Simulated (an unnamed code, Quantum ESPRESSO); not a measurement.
# 1T-PtSe2, 1 layer: simulated STM images, part 2 of 4

Aim: filled- and empty-state images of 1T-PtSe2, 1 layer in the Tersoff-Hamann picture.

Quantum ESPRESSO 7.5; plane-wave DFT, LDA, GBRV ultrasoft pseudopotentials; geometry and cross-check by the unnamed code with PAW datasets.

So far. Step 2 (Relaxation with the unnamed code): The relaxation lowers the energy by 122 meV an atom.

## 3. SCF with pw.x

Both faces are alike, so no dipole correction is needed.

Level of this step: plane-wave DFT, LDA, GBRV ultrasoft pseudopotentials (Quantum ESPRESSO 7.5).

Contents of scf.in:

```
&control
  prefix = 'scf'
  outdir = './out'
  pseudo_dir = './pseudo'
  calculation = 'scf'
  tprnfor = .true.
/
&system
  ibrav = 0
  nat = 3
  ntyp = 2
  ecutwfc = 40
  ecutrho = 200
  occupations = 'smearing'
  smearing = 'gaussian'
  degauss = 0.01
/
&electrons
  conv_thr = 1e-07
  mixing_beta = 0.4
  electron_maxstep = 120
  mixing_mode = 'local-TF'
/
ATOMIC_SPECIES
  Se  78.9710  se_lda_v1.uspp.F.UPF
  Pt  195.0840  pt_lda_v1.4.uspp.F.UPF
CELL_PARAMETERS angstrom
  3.75000000000482 0.00000000000000 0.00000000000000
  -1.87500000000241 3.24759526419582 0.00000000000000
  0.00000000000000 0.00000000000000 18.26771779550000
ATOMIC_POSITIONS crystal
  Se  0.666666666667 0.333333333333 0.428475831046
  Pt  0.000000000000 0.000000000000 0.500000000000
  Se  0.333333333333 0.666666666667 0.571524168954
K_POINTS automatic
  12 12 1 0 0 0
```

On the command line:

```sh
> OMP_NUM_THREADS=1 mpirun -n 4 pw.x -nk 4 -in scf.in > scf.out
```

The log of the run:

```text
Program PWSCF v.7.5 starts
[citation notice left out]

     Parallel version (MPI & OpenMP), running on       4 processor cores
     Number of MPI processes:                 4
     Threads/MPI process:                     1

     MPI processes distributed on     1 nodes
[...]
Current dimensions of program PWSCF are:
     Max number of different atomic species (ntypx) = 10
     Max number of k-points (npk) =  40000
     Max angular momentum in pseudopotentials (lmaxx) =  4
     Message from routine setup:
     using ibrav=0 with symmetry is DISCOURAGED, use correct ibrav instead

     K-points division:     npool     =       4
     Subspace diagonalization in iterative solution of the eigenvalue problem:
     a serial algorithm will be used

     G-vector sticks info
     --------------------
     sticks:   dense  smooth     PW     G-vecs:    dense   smooth      PW
     Sum         685     559    163                71627    51409    8409

     Using Slab Decomposition

     bravais-lattice index     =            0
     lattice parameter (alat)  =       7.0865  a.u.
     unit-cell volume          =    1501.3227 (a.u.)^3
     number of atoms/cell      =            3
     number of atomic types    =            2
     number of electrons       =        28.00
     number of Kohn-Sham states=           18
     kinetic-energy cutoff     =      40.0000  Ry
     charge density cutoff     =     200.0000  Ry
     scf convergence threshold =      1.0E-07
     mixing beta               =       0.4000
     number of iterations used =            8  local-TF  mixing
     Exchange-correlation=  SLA  PZ   NOGX NOGC
                           (   1   1   0   0   0   0   0)

     celldm(1)=   7.086473  celldm(2)=   0.000000  celldm(3)=   0.000000
     celldm(4)=   0.000000  celldm(5)=   0.000000  celldm(6)=   0.000000

     crystal axes: (cart. coord. in units of alat)
               a(1) = (   1.000000   0.000000   0.000000 )
               a(2) = (  -0.500000   0.866025   0.000000 )
               a(3) = (   0.000000   0.000000   4.871391 )

     reciprocal axes: (cart. coord. in units 2 pi/alat)
               b(1) = (  1.000000  0.577350 -0.000000 )
               b(2) = (  0.000000  1.154701  0.000000 )
               b(3) = (  0.000000 -0.000000  0.205280 )

     PseudoPot. # 1 for Se read from file:
     ./pseudo/se_lda_v1.uspp.F.UPF
     Pseudo is Ultrasoft + core correction, Zval =  6.0
     Generated by new atomic code, or converted to UPF format
     Using radial grid of  877 points,  6 beta functions with:
                l(1) =   0
                l(2) =   0
                l(3) =   1
                l(4) =   1
                l(5) =   2
                l(6) =   2
     Q(r) pseudized with  8 coefficients,  rinner =    1.300   1.300   1.300
                                                       1.300   1.300

     PseudoPot. # 2 for Pt read from file:
     ./pseudo/pt_lda_v1.4.uspp.F.UPF
     Pseudo is Ultrasoft + core correction, Zval = 16.0
     Generated by new atomic code, or converted to UPF format
     Using radial grid of  985 points,  6 beta functions with:
                l(1) =   0
                l(2) =   0
                l(3) =   1
                l(4) =   1
                l(5) =   2
                l(6) =   2
     Q(r) pseudized with  8 coefficients,  rinner =    1.300   1.300   1.300
                                                       1.300   1.300

     atomic species   valence    mass     pseudopotential
     Se                6.00    78.97100     Se( 1.00)
     Pt               16.00   195.08400     Pt( 1.00)

     12 Sym. Ops., with inversion, found

   Cartesian axes

     site n.     atom                  positions (alat units)
         1        Se     tau(   1) = (   0.5000000   0.2886751   2.0872735  )
         2        Pt     tau(   2) = (   0.0000000   0.0000000   2.4356957  )
         3        Se     tau(   3) = (  -0.0000000   0.5773503   2.7841179  )

     number of k points=    19  Gaussian smearing, width (Ry)=  0.0100
                       cart. coord. in units 2pi/alat
        k(    1) = (   0.0000000   0.0000000   0.0000000), wk =   0.0138889
        k(    2) = (   0.0000000   0.0962250   0.0000000), wk =   0.0833333
        k(    3) = (   0.0000000   0.1924501   0.0000000), wk =   0.0833333
        k(    4) = (   0.0000000   0.2886751   0.0000000), wk =   0.0833333
        k(    5) = (   0.0000000   0.3849002   0.0000000), wk =   0.0833333
        k(    6) = (   0.0000000   0.4811252   0.0000000), wk =   0.0833333
        k(    7) = (   0.0000000  -0.5773503   0.0000000), wk =   0.0416667
        k(    8) = (   0.0833333   0.1443376   0.0000000), wk =   0.0833333
        k(    9) = (   0.0833333   0.2405626   0.0000000), wk =   0.1666667
        k(   10) = (   0.0833333   0.3367877   0.0000000), wk =   0.1666667
[...]
k(   19) = (   0.3333333   0.5773503   0.0000000), wk =   0.0277778

     Dense  grid:    71627 G-vectors     FFT dimensions: (  32,  32, 160)

     Smooth grid:    51409 G-vectors     FFT dimensions: (  30,  30, 144)

     Initial potential from superposition of free atoms

     starting charge      27.4999, renormalised to      28.0000

     negative rho (up, down):  1.810E-01 0.000E+00
     Starting wfcs are   20 randomized atomic wfcs

     Self-consistent Calculation

     iteration #  1     ecut=    40.00 Ry     beta= 0.40
     Davidson diagonalization with overlap
     ethr =  1.00E-02,  avg # of iterations =  4.7

     negative rho (up, down):  1.674E-01 0.000E+00

     total energy              =    -297.25720052 Ry
     estimated scf accuracy    <       1.96128037 Ry

     iteration #  2     ecut=    40.00 Ry     beta= 0.40
[...]
negative rho (up, down):  1.632E-01 0.000E+00

[...]
total energy              =    -297.14638885 Ry
     estimated scf accuracy    <       0.49312567 Ry

     iteration #  3     ecut=    40.00 Ry     beta= 0.40
[...]
negative rho (up, down):  1.729E-01 0.000E+00

[...]
total energy              =    -297.24189864 Ry
     estimated scf accuracy    <       0.02211061 Ry

     iteration #  4     ecut=    40.00 Ry     beta= 0.40
[...]
negative rho (up, down):  1.771E-01 0.000E+00

[...]
total energy              =    -297.24617533 Ry
     estimated scf accuracy    <       0.01306997 Ry

     iteration #  5     ecut=    40.00 Ry     beta= 0.40
[...]
negative rho (up, down):  1.754E-01 0.000E+00

[...]
total energy              =    -297.24700580 Ry
     estimated scf accuracy    <       0.00091425 Ry

     iteration #  6     ecut=    40.00 Ry     beta= 0.40
[...]
negative rho (up, down):  1.739E-01 0.000E+00

[...]
total energy              =    -297.24717555 Ry
     estimated scf accuracy    <       0.00011917 Ry

     iteration #  7     ecut=    40.00 Ry     beta= 0.40
[...]
negative rho (up, down):  1.725E-01 0.000E+00

[...]
total energy              =    -297.24719853 Ry
     estimated scf accuracy    <       0.00004126 Ry

     iteration #  8     ecut=    40.00 Ry     beta= 0.40
[...]
negative rho (up, down):  1.709E-01 0.000E+00

[...]
total energy              =    -297.24716147 Ry
     estimated scf accuracy    <       0.00010988 Ry

     iteration #  9     ecut=    40.00 Ry     beta= 0.40
[...]
negative rho (up, down):  1.708E-01 0.000E+00

[...]
total energy              =    -297.24717492 Ry
     estimated scf accuracy    <       0.00000166 Ry

     iteration # 10     ecut=    40.00 Ry     beta= 0.40
[...]
negative rho (up, down):  1.707E-01 0.000E+00

[...]
total energy              =    -297.24717560 Ry
     estimated scf accuracy    <       0.00000051 Ry

     iteration # 11     ecut=    40.00 Ry     beta= 0.40
[...]
negative rho (up, down):  1.708E-01 0.000E+00

[...]
End of self-consistent calculation

          k = 0.0000 0.0000 0.0000 (  6411 PWs)   bands (ev):

   -54.3460 -54.3460 -54.2737 -15.6303 -13.8591  -6.6921  -6.6921  -6.6344
    -4.4275  -4.4275  -2.8499  -2.2470  -1.6769  -1.6769   1.2634   1.2634
     2.7683   3.6477

          k = 0.0000 0.0962 0.0000 (  6397 PWs)   bands (ev):

   -54.3467 -54.3462 -54.2736 -15.5577 -13.8650  -6.7023  -6.6479  -6.5625
    -4.5335  -4.4822  -3.1129  -2.1136  -1.7117  -1.6738   0.7645   1.1519
     3.0637   3.8966

          k = 0.0000 0.1925 0.0000 (  6389 PWs)   bands (ev):

   -54.3486 -54.3466 -54.2733 -15.3493 -13.8826  -6.7089  -6.5300  -6.3633
    -4.9210  -4.5949  -3.5756  -1.8665  -1.8049  -1.7461  -0.0729   0.9511
     3.6817   4.1877

          k = 0.0000 0.2887 0.0000 (  6400 PWs)   bands (ev):

   -54.3513 -54.3473 -54.2729 -15.0355 -13.9107  -6.6974  -6.3854  -6.1638
    -5.4638  -4.6509  -3.8300  -2.2301  -2.0258  -1.8491  -0.3416   0.8631
     3.7650   4.3239

          k = 0.0000 0.3849 0.0000 (  6414 PWs)   bands (ev):

   -54.3539 -54.3480 -54.2725 -14.6742 -13.9470  -6.9609  -6.2809  -6.1644
    -5.4008  -4.5373  -3.8935  -2.9955  -2.5061  -2.1848   0.0628   0.9083
     3.2154   4.8061

          k = 0.0000 0.4811 0.0000 (  6430 PWs)   bands (ev):

   -54.3559 -54.3484 -54.2723 -14.3560 -13.9922  -7.4625  -6.2423  -5.8676
    -5.2062  -4.2242  -3.7852  -3.6651  -3.0688  -2.6564   0.4981   0.9864
     2.9666   4.5952

[...]
the Fermi energy is    -0.9967 ev

!    total energy              =    -297.24717567 Ry
     estimated scf accuracy    <       0.00000002 Ry
     smearing contrib. (-TS)   =      -0.00000000 Ry
     internal energy E=F+TS    =    -297.24717567 Ry

     The total energy is F=E-TS. E is the sum of the following terms:
     one-electron contribution =    -919.25886273 Ry
     hartree contribution      =     463.19793557 Ry
     xc contribution           =    -115.22418825 Ry
     ewald contribution        =     274.03793974 Ry

     convergence has been achieved in  11 iterations

     negative rho (up, down):  1.708E-01 0.000E+00

     Forces acting on atoms (cartesian axes, Ry/au):

     atom    1 type  1   force =     0.00000000    0.00000000    0.02682321
     atom    2 type  2   force =    -0.00000000    0.00000000    0.00000000
     atom    3 type  1   force =     0.00000000    0.00000000   -0.02682321

     Total force =     0.037934     Total SCF correction =     0.000044

[...]
=------------------------------------------------------------------------------=
   JOB DONE.
=------------------------------------------------------------------------------=
```

Read from the output:

```
free energy  : -4044.2539 eV
Fermi energy : -0.9967 eV
```

## 4. Electrostatic potential

The electrostatic potential (plot_num = 11) is written and averaged over planes.

Contents of pot.in:

```
&inputpp
  prefix = 'scf'
  outdir = './out'
  filplot = 'pot.dat'
  plot_num = 11
/
```

On the command line:

```sh
> OMP_NUM_THREADS=1 mpirun -n 4 pp.x -in pot.in > pot.out
```

The log of the run:

```text
[banner, memory and clock lines left out]
Program POST-PROC v.7.5 starts

          URL

     ./out/scf.save/

     IMPORTANT: XC functional enforced from input :
     Exchange-correlation= PZ
                           (   1   1   0   0   0   0   0)
     Any further DFT definition will be discarded
     Please, verify this is what you really want

     negative rho (up, down):  1.708E-01 0.000E+00

     Calling punch_plot, plot_num =  11
     Writing data to file  pot.dat
     Message from routine chdens:
     namelist plot not found or invalid, exiting
```

This step gave:

```
slope of the potential above                                          : 6.36e-5 eV/Å
upper vacuum line continued to the top atoms, over the Fermi level    : 5.298 eV
slope of the potential below                                          : -4.70e-5 eV/Å
lower vacuum line continued to the bottom atoms, over the Fermi level : 5.298 eV
vacuum level at the upper face over a Fermi level inside the gap      : 5.299 eV
vacuum level at the lower face over a Fermi level inside the gap      : 5.299 eV
```

Electrostatic potential energy of an electron; zero at the Fermi level, which the smearing puts inside the gap. Table of potential energy, planar mean by z:

```
z (Å)  potential energy, planar mean (eV)
  0.0                                5.30
  0.5                                5.30
  1.0                                5.30
  1.5                                5.30
  2.0                                5.30
  2.5                                5.30
  3.0                                5.30
  3.5                                5.30
  4.0                                5.30
  4.5                                5.30
  5.0                                5.29
  5.5                                5.25
  6.0                                5.09
  6.5                                4.43
  7.0                                1.56
  7.5                               -7.99
  8.0                               -11.8
  8.5                               -8.14
  9.0                               -12.7
  9.5                               -10.9
 10.0                               -8.82
 10.5                               -12.1
 11.0                               -2.79
 11.5                                3.38
 12.0                                4.86
 12.5                                5.19
 13.0                                5.27
 13.5                                5.29
 14.0                                5.30
 14.5                                5.30
 15.0                                5.30
 15.5                                5.30
 16.0                                5.30
 16.5                                5.30
 17.0                                5.30
 17.5                                5.30
 18.0                                5.30
```

The vacuum is flat to 0.1 meV/Å, so its level is well defined. Inside the slab the curve depends on the local part of the pseudopotentials; only the vacuum level has a meaning of its own.

## 5. Non-self-consistent run on a denser mesh

An energy window needs more k-points and empty bands than the ground state, and tightly converged tails in the vacuum.

nscf.in, as its differences from the input of step 3:

```diff
@@ -1,7 +1,6 @@
 &control
-  prefix = 'scf'
+  prefix = 'nscf'
   outdir = './out'
   pseudo_dir = './pseudo'
-  calculation = 'scf'
-  tprnfor = .true.
+  calculation = 'nscf'
 /
@@ -16,5 +15,6 @@
   degauss = 0.01
+  nbnd = 21
 /
 &electrons
-  conv_thr = 1e-07
+  conv_thr = 1e-09
   mixing_beta = 0.4
@@ -22,2 +22,3 @@
   mixing_mode = 'local-TF'
+  diago_full_acc = .true.
 /
@@ -35,2 +36,2 @@
 K_POINTS automatic
-  12 12 1 0 0 0
+  18 18 1 0 0 0
```

On the command line:

```sh
> cp -r out/scf.save out/nscf.save
> cp out/scf.xml out/nscf.xml
> OMP_NUM_THREADS=1 mpirun -n 4 pw.x -nk 1 -in nscf.in > nscf.out
```

The log of the run:

```text
[banner, memory and clock lines left out]
Program PWSCF v.7.5 starts
[citation notice left out]

[...]
Message from routine setup:
[...]
bravais-lattice index     =            0
     lattice parameter (alat)  =       7.0865  a.u.
     unit-cell volume          =    1501.3227 (a.u.)^3
     number of atoms/cell      =            3
     number of atomic types    =            2
     number of electrons       =        28.00
     number of Kohn-Sham states=           21
     kinetic-energy cutoff     =      40.0000  Ry
     charge density cutoff     =     200.0000  Ry
     Exchange-correlation=  SLA  PZ   NOGX NOGC
                           (   1   1   0   0   0   0   0)

[...]
PseudoPot. # 1 for Se read from file:
     ./pseudo/se_lda_v1.uspp.F.UPF
     Pseudo is Ultrasoft + core correction, Zval =  6.0
     Generated by new atomic code, or converted to UPF format
     Using radial grid of  877 points,  6 beta functions with:
                l(1) =   0
                l(2) =   0
                l(3) =   1
                l(4) =   1
                l(5) =   2
                l(6) =   2
     Q(r) pseudized with  8 coefficients,  rinner =    1.300   1.300   1.300
                                                       1.300   1.300

     PseudoPot. # 2 for Pt read from file:
     ./pseudo/pt_lda_v1.4.uspp.F.UPF
     Pseudo is Ultrasoft + core correction, Zval = 16.0
     Generated by new atomic code, or converted to UPF format
     Using radial grid of  985 points,  6 beta functions with:
                l(1) =   0
                l(2) =   0
                l(3) =   1
                l(4) =   1
                l(5) =   2
                l(6) =   2
     Q(r) pseudized with  8 coefficients,  rinner =    1.300   1.300   1.300
                                                       1.300   1.300

     atomic species   valence    mass     pseudopotential
     Se                6.00    78.97100     Se( 1.00)
     Pt               16.00   195.08400     Pt( 1.00)

     12 Sym. Ops., with inversion, found

[...]
number of k points=    37  Gaussian smearing, width (Ry)=  0.0100
[...]
Dense  grid:    71627 G-vectors     FFT dimensions: (  32,  32, 160)

     Smooth grid:    51409 G-vectors     FFT dimensions: (  30,  30, 144)

     The potential is recalculated from file :
     ./out/nscf.save/charge-density

     negative rho (up, down):  1.708E-01 0.000E+00
     Starting wfcs are   20 randomized atomic wfcs +    1 random wfcs

     Band Structure Calculation
     Davidson diagonalization with overlap
     c_bands:  1 eigenvalues not converged

     ethr =  3.57E-12,  avg # of iterations = 92.1

     End of band structure calculation

          k = 0.0000 0.0000 0.0000 (  6411 PWs)   bands (ev):

   -54.3448 -54.3448 -54.2724 -15.6305 -13.8595  -6.6917  -6.6917  -6.6342
    -4.4267  -4.4267  -2.8495  -2.2472  -1.6772  -1.6772   1.2635   1.2635
     2.7683   3.6468   3.9708   4.0098   5.2848

          k = 0.0000 0.0642 0.0000 (  6387 PWs)   bands (ev):

   -54.3451 -54.3448 -54.2724 -15.5981 -13.8621  -6.6968  -6.6718  -6.6021
    -4.4721  -4.4522  -2.9748  -2.1855  -1.6930  -1.6738   1.0169   1.2104
     2.9069   3.7959   4.0673   4.1061   5.3118

[...]
the Fermi energy is    -0.9645 ev
     (compare with:    -0.9967 eV, computed in scf)

[...]
```

Read from the output:

* Fermi energy: -0.9645 eV

[end of part 2 of 4]

[Logs are printed without paths, hosts, clocks, repeated set-up lines and the standing remarks that a program may print on its own settings, such as how far it seeks lower states.]

[Hosts, paths, dates, database ids (printed as entryN), source tags and the programs' standing remarks are cut or masked in the printed files.]

[Maps of the electrostatic potential energy from the unnamed code leave out the sawtooth potential of an applied field or a dipole correction, so their vacuum need not be flat; planar profiles and work functions include it.]
